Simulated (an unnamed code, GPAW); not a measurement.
# Al2S2 under honeycomb GeS, AB in an electric field, part 2 of 3

How does Al2S2 under honeycomb GeS, AB screen a perpendicular field?

GPAW 26.7.0 and the unnamed code; unnamed-code plane waves; layer without images along its normal, relaxation of atoms and in-plane cell, with D3(BJ) dispersion (the session's first sound run).

So far. Step 2 (Relaxing the atoms): The relaxation lowered the energy of the cell by 0.171 eV.

## (3) The slab's potential

With the geometry fixed, the planar mean of the potential gives the vacuum level on each side.

This step: GPAW, PAW setups; slab in vacuum (GPAW 26.7.0).

The cell differs from the one that the last finished run ended in (c 41.340 → 25.207 Å).

Input file run.py:

```python
import json
import numpy as np
from ase import Atoms
from gpaw import GPAW, PW

slab = Atoms(
    ['S', 'Al', 'Al', 'S', 'S', 'Ge'],
    positions=[
        [-0.00000, 2.03304, 8.00000],
        [-0.00000, 0.00000, 9.08814],
        [-0.00000, 0.00000, 11.66569],
        [-0.00000, 2.03304, 12.75050],
        [-0.00000, 0.00000, 15.86377],
        [1.76066, 1.01652, 17.20658]],
    cell=[[3.52133, -0.0, 0.0], [-1.76066, 3.04956, -0.0], [0.0, -0.0, 25.2066]],
    pbc=[True, True, False])

slab.calc = GPAW(mode=PW(400), xc='PBE', kpts={'size': (9, 9, 1), 'gamma': True},
                 occupations={'name': 'fermi-dirac', 'width': 0.05}, nbands='200%',
                 convergence={'density': 1e-05}, maxiter=200,
                 poissonsolver={'dipolelayer': 'xy'},
                 symmetry={'tolerance': 1e-3}, txt='slab.txt')
result = {}
energy = slab.get_potential_energy()
fermi = slab.calc.get_fermi_level()
v = slab.calc.get_electrostatic_potential().mean((0, 1)) - fermi
n = slab.calc.get_pseudo_density().mean((0, 1))
L = slab.cell[2, 2]
z = np.arange(len(v)) * L / len(v)
low, high = slab.positions[:, 2].min(), slab.positions[:, 2].max()
below, above = np.interp([low - 5.8, high + 5.8], z, v)
slopes = [np.interp(x, z, np.gradient(v, z)) for x in (low - 5.8, high + 5.8)]
eps = np.array([[slab.calc.get_eigenvalues(k, s) for k in range(len(slab.calc.get_ibz_k_points()))]
                for s in range(slab.calc.get_number_of_spins())]) - fermi
top, bottom = eps[eps < 0].max(), eps[eps > 0].min()
dipole = slab.get_dipole_moment()[2]
print(f'energy {energy:.4f} eV, Fermi level {fermi:.4f} eV, dipole {dipole:.5f} e A')
print(f'potential 5.8 A off the faces, from the Fermi level: lower {below:.4f} eV, upper {above:.4f} eV')
print(f'slope of the potential there: lower {slopes[0]:.5f}, upper {slopes[1]:.5f} eV/A')
print(f'nearest levels on the mesh: {top:.4f} and {bottom:.4f} eV')
print('magnetic moment', round(slab.get_magnetic_moment(), 3))
result.update(energy=energy, fermi=fermi, dipole=dipole, below=below, above=above, slopes=slopes, edges=[top, bottom],
              z=z.tolist(), v=v.tolist(), n=n.tolist(), positions=slab.positions.tolist(),
              forces=slab.get_forces(apply_constraint=False).tolist(), moments=slab.get_magnetic_moments().tolist())
json.dump(result, open('result.json', 'w'))
```

Run with:

```
> OMP_NUM_THREADS=1 OPENBLAS_NUM_THREADS=1 python run.py
```

Log:

```text
energy -28.1013 eV, Fermi level -0.0631 eV, dipole 0.04225 e A
potential 5.8 A off the faces, from the Fermi level: lower 5.1183 eV, upper 4.4190 eV
slope of the potential there: lower -0.00013, upper 0.00009 eV/A
nearest levels on the mesh: -0.9564 and 0.9300 eV
magnetic moment 0.0
```

This step gave:

```yaml
dipole_along_the_normal: 0.04225 e·Å
levels_nearest_the_fermi_level_on_the_mesh: -0.9564, 0.9300 eV from the Fermi level
upper_work_function: 4.419 eV
lower_work_function: 5.118 eV
upper_ionisation_energy: 5.375 eV
```

The electrostatic potential energy of an electron (without an applied field's), less the Fermi level, planar mean oscillates, so the rows of the table below give means over windows of 1 Å about each position, cut where the curve ends. Its maxima inside the range that stand out by 2 % of the span (Å: eV): 8.6: -9.01, 10.4: 1.95, 12.1: -9.11, 14.3: 4.46, 16.5: -6.54. Its minima: 8.0: -16.3, 9.0: -10.5, 11.8: -10.5, 12.7: -16.5, 15.9: -15.6, 17.2: -14.9.

Electrostatic potential energy of an electron (without an applied field's), less the Fermi level, planar mean against z; means over each step:

| z (Å) | electrostatic potential energy of an electron (without an applied field's), less the Fermi level, planar mean (eV) |
| --- | --- |
| 0 | 4.99 |
| 1 | 5.12 |
| 2 | 5.12 |
| 3 | 5.12 |
| 4 | 5.12 |
| 5 | 5.11 |
| 6 | 4.99 |
| 7 | 2.32 |
| 8 | -11.9 |
| 9 | -9.18 |
| 10 | -0.331 |
| 11 | -2.64 |
| 12 | -10.2 |
| 13 | -9.40 |
| 14 | 3.62 |
| 15 | 1.04 |
| 16 | -11.2 |
| 17 | -11.2 |
| 18 | -1.60 |
| 19 | 3.93 |
| 20 | 4.38 |
| 21 | 4.42 |
| 22 | 4.42 |
| 23 | 4.42 |
| 24 | 4.42 |
| 25 | 4.48 |

Pseudo valence density, planar mean against z:

| z (Å) | pseudo valence density, planar mean (e/Å³) |
| --- | --- |
| 4.0 | 1.3e-5 |
| 4.5 | 4.8e-5 |
| 5.0 | 2.1e-4 |
| 5.5 | 9.9e-4 |
| 6.0 | 0.00474 |
| 6.5 | 0.0220 |
| 7.0 | 0.104 |
| 7.5 | 0.305 |
| 8.0 | 0.359 |
| 8.5 | 0.410 |
| 9.0 | 0.188 |
| 9.5 | 0.124 |
| 10.0 | 0.113 |
| 10.5 | 0.110 |
| 11.0 | 0.119 |
| 11.5 | 0.131 |
| 12.0 | 0.308 |
| 12.5 | 0.423 |
| 13.0 | 0.362 |
| 13.5 | 0.197 |
| 14.0 | 0.0572 |
| 14.5 | 0.0432 |
| 15.0 | 0.149 |
| 15.5 | 0.336 |
| 16.0 | 0.373 |
| 16.5 | 0.411 |
| 17.0 | 0.163 |
| 17.5 | 0.165 |
| 18.0 | 0.156 |
| 18.5 | 0.0500 |
| 19.0 | 0.0145 |
| 19.5 | 0.00385 |
| 20.0 | 0.00104 |
| 20.5 | 2.9e-4 |
| 21.0 | 7.9e-5 |
| 21.5 | 2.2e-5 |

Force by atom:

| atom | x (eV/Å) | y (eV/Å) | z (eV/Å) | size |
| --- | --- | --- | --- | --- |
| S1 | 0.000 | 0.000 | -0.116 | 0.116 |
| Al2 | 0.000 | 0.000 | -0.038 | 0.038 |
| Al3 | 0.000 | 0.000 | -0.017 | 0.017 |
| S4 | 0.000 | 0.000 | 0.025 | 0.025 |
| S5 | 0.000 | 0.000 | 0.056 | 0.056 |
| Ge6 | 0.000 | 0.000 | 0.091 | 0.091 |

The layer is gapped, so the Fermi level lies somewhere inside the gap, set by smearing and numerics, and these work functions are no property of the material; the band edges below the vacuum level are. The potential is flat to 1.3e-4 eV/Å where it is read, so the vacuum is wide enough. The geometry is the other program's minimum (found with a dispersion term); here the largest force on a free atom is 0.12 eV/Å.

## (4) In a field

A uniform field along the normal polarises the slab; the atoms stay fixed, so this is the electronic response alone.

Changes to run.py since step 3:

```diff
@@ -4,2 +4,3 @@
 from gpaw import GPAW, PW
+from gpaw.external import ConstantElectricField
 
@@ -21,2 +22,3 @@
                  poissonsolver={'dipolelayer': 'xy'},
+                 external=ConstantElectricField(-0.2, [0, 0, 1]),
                  symmetry={'tolerance': 1e-3}, txt='slab.txt')
```

Log:

```text
energy -28.1051 eV, Fermi level -0.1025 eV, dipole -0.07890 e A
potential 5.8 A off the faces, from the Fermi level: lower 4.1562 eV, upper 5.4864 eV
slope of the potential there: lower -0.00009, upper 0.00015 eV/A
nearest levels on the mesh: -0.9270 and 0.8873 eV
magnetic moment 0.0
```

Numbers from this step:

- dipole along the normal: -0.07890 e·Å
- levels nearest the Fermi level on the mesh: -0.9270, 0.8873 eV from the Fermi level
- potential below the slab, the applied field's own ramp left out: 4.156 eV from the Fermi level
- potential above the slab, the applied field's own ramp left out: 5.486 eV from the Fermi level

The electrostatic potential energy of an electron (without an applied field's), less the Fermi level, planar mean oscillates, so the rows of the table below give means over windows of 1 Å about each position, cut where the curve ends. Its maxima inside the range that stand out by 2 % of the span (Å: eV): 8.6: -9.64, 10.4: 1.62, 12.1: -9.15, 14.3: 4.77, 16.5: -5.90, 23.2: 5.49. Its minima: 8.0: -17.0, 9.0: -11.1, 11.8: -10.6, 12.7: -16.4, 15.9: -15.1, 17.2: -14.1.

Electrostatic potential energy of an electron (without an applied field's), less the Fermi level, planar mean against z; means over each step:

| z (Å) | electrostatic potential energy of an electron (without an applied field's), less the Fermi level, planar mean (eV) |
| --- | --- |
| 0 | 4.40 |
| 1 | 4.16 |
| 2 | 4.16 |
| 3 | 4.16 |
| 4 | 4.16 |
| 5 | 4.15 |
| 6 | 4.04 |
| 7 | 1.43 |
| 8 | -12.6 |
| 9 | -9.74 |
| 10 | -0.728 |
| 11 | -2.87 |
| 12 | -10.2 |
| 13 | -9.26 |
| 14 | 3.90 |
| 15 | 1.42 |
| 16 | -10.7 |
| 17 | -10.5 |
| 18 | -0.678 |
| 19 | 4.96 |
| 20 | 5.44 |
| 21 | 5.48 |
| 22 | 5.49 |
| 23 | 5.49 |
| 24 | 5.49 |
| 25 | 5.38 |

Force by atom:

| atom | x (eV/Å) | y (eV/Å) | z (eV/Å) | size |
| --- | --- | --- | --- | --- |
| S1 | 0.0000 | 0.0000 | -0.0743 | 0.0743 |
| Al2 | 0.0000 | 0.0000 | -0.0828 | 0.0828 |
| Al3 | 0.0000 | 0.0000 | -0.0574 | 0.0574 |
| S4 | 0.0000 | 0.0000 | 0.0702 | 0.0702 |
| S5 | 0.0000 | 0.0000 | 0.0813 | 0.0813 |
| Ge6 | 0.0000 | 0.0000 | 0.0620 | 0.0620 |

The dipole is now -0.0789 e Å, against 0.042 in the run without a field.

## (5) Field on

Changes to run.py since step 4:

```diff
@@ -22,3 +22,3 @@
                  poissonsolver={'dipolelayer': 'xy'},
-                 external=ConstantElectricField(-0.2, [0, 0, 1]),
+                 external=ConstantElectricField(-0.1, [0, 0, 1]),
                  symmetry={'tolerance': 1e-3}, txt='slab.txt')
```

Log:

```text
energy -28.1002 eV, Fermi level -0.0773 eV, dipole -0.01864 e A
potential 5.8 A off the faces, from the Fermi level: lower 4.6318 eV, upper 4.9462 eV
slope of the potential there: lower -0.00011, upper 0.00012 eV/A
nearest levels on the mesh: -0.9527 and 0.9168 eV
magnetic moment 0.0
```

This step gave:

```
dipole along the normal                                         : -0.01864 e·Å
levels nearest the Fermi level on the mesh                      : -0.9527, 0.9168 eV from the Fermi level
potential below the slab, the applied field's own ramp left out : 4.632 eV from the Fermi level
potential above the slab, the applied field's own ramp left out : 4.946 eV from the Fermi level
```

Electrostatic potential energy of an electron (without an applied field's), less the Fermi level, planar mean against z:

| z (Å) | electrostatic potential energy of an electron (without an applied field's), less the Fermi level, planar mean (eV) |
| --- | --- |
| 0.0 | 4.79 |
| 0.5 | 4.63 |
| 1.0 | 4.63 |
| 1.5 | 4.63 |
| 2.0 | 4.63 |
| 2.5 | 4.63 |
| 3.0 | 4.63 |
| 3.5 | 4.63 |
| 4.0 | 4.63 |
| 4.5 | 4.63 |
| 5.0 | 4.63 |
| 5.5 | 4.61 |
| 6.0 | 4.55 |
| 6.5 | 4.24 |
| 7.0 | 2.72 |
| 7.5 | -3.95 |
| 8.0 | -16.6 |
| 8.5 | -9.87 |
| 9.0 | -10.7 |
| 9.5 | -5.89 |
| 10.0 | 0.320 |
| 10.5 | 1.64 |
| 11.0 | -2.07 |
| 11.5 | -9.28 |
| 12.0 | -9.44 |
| 12.5 | -13.5 |
| 13.0 | -10.8 |
| 13.5 | 0.979 |
| 14.0 | 4.23 |
| 14.5 | 4.51 |
| 15.0 | 2.41 |
| 15.5 | -6.69 |
| 16.0 | -14.1 |
| 16.5 | -6.24 |
| 17.0 | -12.7 |
| 17.5 | -9.88 |
| 18.0 | -0.00958 |
| 18.5 | 3.54 |
| 19.0 | 4.56 |
| 19.5 | 4.84 |
| 20.0 | 4.92 |
| 20.5 | 4.94 |
| 21.0 | 4.94 |
| 21.5 | 4.95 |
| 22.0 | 4.95 |
| 22.5 | 4.95 |
| 23.0 | 4.95 |
| 23.5 | 4.95 |
| 24.0 | 4.95 |
| 24.5 | 4.95 |
| 25.0 | 4.88 |

Force by atom:

| atom | x (eV/Å) | y (eV/Å) | z (eV/Å) | size |
| --- | --- | --- | --- | --- |
| S1 | 0.0000 | 0.0000 | -0.0950 | 0.0950 |
| Al2 | 0.0000 | 0.0000 | -0.0604 | 0.0604 |
| Al3 | 0.0000 | 0.0000 | -0.0374 | 0.0374 |
| S4 | 0.0000 | 0.0000 | 0.0477 | 0.0477 |
| S5 | 0.0000 | 0.0000 | 0.0684 | 0.0684 |
| Ge6 | 0.0000 | 0.0000 | 0.0761 | 0.0761 |

The dipole is now -0.0186 e Å, against 0.042 in the run without a field.

## (6) In a field

Changes to run.py since step 5:

```diff
@@ -22,3 +22,3 @@
                  poissonsolver={'dipolelayer': 'xy'},
-                 external=ConstantElectricField(-0.1, [0, 0, 1]),
+                 external=ConstantElectricField(-0.05, [0, 0, 1]),
                  symmetry={'tolerance': 1e-3}, txt='slab.txt')
```

Log:

```text
energy -28.1000 eV, Fermi level -0.0700 eV, dipole 0.01146 e A
potential 5.8 A off the faces, from the Fermi level: lower 4.8750 eV, upper 4.6820 eV
slope of the potential there: lower -0.00012, upper 0.00010 eV/A
nearest levels on the mesh: -0.9560 and 0.9270 eV
magnetic moment 0.0
```

Table of electrostatic potential energy of an electron (without an applied field's), less the Fermi level, planar mean by z:

| z (Å) | electrostatic potential energy of an electron (without an applied field's), less the Fermi level, planar mean (eV) |
| --- | --- |
| 0.0 | 4.78 |
| 0.5 | 4.88 |
| 1.0 | 4.88 |
| 1.5 | 4.88 |
| 2.0 | 4.87 |
| 2.5 | 4.87 |
| 3.0 | 4.87 |
| 3.5 | 4.87 |
| 4.0 | 4.87 |
| 4.5 | 4.87 |
| 5.0 | 4.87 |
| 5.5 | 4.86 |
| 6.0 | 4.79 |
| 6.5 | 4.48 |
| 7.0 | 2.94 |
| 7.5 | -3.73 |
| 8.0 | -16.4 |
| 8.5 | -9.70 |
| 9.0 | -10.6 |
| 9.5 | -5.77 |
| 10.0 | 0.423 |
| 10.5 | 1.72 |
| 11.0 | -2.01 |
| 11.5 | -9.24 |
| 12.0 | -9.42 |
| 12.5 | -13.5 |
| 13.0 | -10.8 |
| 13.5 | 0.926 |
| 14.0 | 4.17 |
| 14.5 | 4.43 |
| 15.0 | 2.32 |
| 15.5 | -6.80 |
| 16.0 | -14.3 |
| 16.5 | -6.40 |
| 17.0 | -12.8 |
| 17.5 | -10.1 |
| 18.0 | -0.239 |
| 18.5 | 3.30 |
| 19.0 | 4.30 |
| 19.5 | 4.58 |
| 20.0 | 4.65 |
| 20.5 | 4.67 |
| 21.0 | 4.68 |
| 21.5 | 4.68 |
| 22.0 | 4.68 |
| 22.5 | 4.68 |
| 23.0 | 4.68 |
| 23.5 | 4.68 |
| 24.0 | 4.68 |
| 24.5 | 4.68 |
| 25.0 | 4.72 |

## (7) In a field

Changes to run.py since step 6:

```diff
@@ -22,3 +22,3 @@
                  poissonsolver={'dipolelayer': 'xy'},
-                 external=ConstantElectricField(-0.05, [0, 0, 1]),
+                 external=ConstantElectricField(0.05, [0, 0, 1]),
                  symmetry={'tolerance': 1e-3}, txt='slab.txt')
```

Log:

```text
energy -28.1041 eV, Fermi level -0.0592 eV, dipole 0.07153 e A
potential 5.8 A off the faces, from the Fermi level: lower 5.3648 eV, upper 4.1592 eV
slope of the potential there: lower -0.00014, upper 0.00008 eV/A
nearest levels on the mesh: -0.9513 and 0.9286 eV
magnetic moment 0.0
```

The electrostatic potential energy of an electron (without an applied field's), less the Fermi level, planar mean oscillates, so the rows of the table below give means over windows of 1 Å about each position, cut where the curve ends. Its maxima inside the range that stand out by 2 % of the span (Å: eV): 1.6: 5.36, 8.6: -8.84, 10.4: 2.04, 12.1: -9.10, 14.3: 4.39, 16.5: -6.69. Its minima: 8.0: -16.1, 9.0: -10.4, 11.8: -10.5, 12.7: -16.5, 15.9: -15.7, 17.2: -15.1.

The electrostatic potential energy of an electron (without an applied field's), less the Fermi level, planar mean by z; means over each step:

| z (Å) | electrostatic potential energy of an electron (without an applied field's), less the Fermi level, planar mean (eV) |
| --- | --- |
| 0 | 5.14 |
| 1 | 5.36 |
| 2 | 5.36 |
| 3 | 5.36 |
| 4 | 5.36 |
| 5 | 5.36 |
| 6 | 5.24 |
| 7 | 2.56 |
| 8 | -11.7 |
| 9 | -9.03 |
| 10 | -0.226 |
| 11 | -2.58 |
| 12 | -10.1 |
| 13 | -9.43 |
| 14 | 3.56 |
| 15 | 0.946 |
| 16 | -11.3 |
| 17 | -11.4 |
| 18 | -1.83 |
| 19 | 3.68 |
| 20 | 4.12 |
| 21 | 4.16 |
| 22 | 4.16 |
| 23 | 4.16 |
| 24 | 4.16 |
| 25 | 4.26 |

## (8) Field on

Changes to run.py since step 7:

```diff
@@ -22,3 +22,3 @@
                  poissonsolver={'dipolelayer': 'xy'},
-                 external=ConstantElectricField(0.05, [0, 0, 1]),
+                 external=ConstantElectricField(0.1, [0, 0, 1]),
                  symmetry={'tolerance': 1e-3}, txt='slab.txt')
```

Log:

```text
energy -28.1085 eV, Fermi level -0.0574 eV, dipole 0.10154 e A
potential 5.8 A off the faces, from the Fermi level: lower 5.6134 eV, upper 3.9020 eV
slope of the potential there: lower -0.00014, upper 0.00007 eV/A
nearest levels on the mesh: -0.9412 and 0.9087 eV
magnetic moment 0.0
```

The dipole is now 0.102 e Å, against 0.042 in the run without a field.

## (9) In a field

Changes to run.py since step 8:

```diff
@@ -22,3 +22,3 @@
                  poissonsolver={'dipolelayer': 'xy'},
-                 external=ConstantElectricField(0.1, [0, 0, 1]),
+                 external=ConstantElectricField(0.2, [0, 0, 1]),
                  symmetry={'tolerance': 1e-3}, txt='slab.txt')
```

Log:

```text
energy -28.1216 eV, Fermi level -0.0558 eV, dipole 0.16151 e A
potential 5.8 A off the faces, from the Fermi level: lower 6.1129 eV, upper 3.3905 eV
slope of the potential there: lower -0.00016, upper 0.00005 eV/A
nearest levels on the mesh: -0.9109 and 0.8664 eV
magnetic moment 0.0
```

[end of part 2 of 3]

[Logs are printed without paths, hosts, clocks, repeated set-up lines and the standing remarks that a program may print on its own settings, such as how far it seeks lower states.]

[Hosts, paths, dates, database ids (printed as entryN), source tags and the programs' standing remarks are cut or masked in the printed files.]
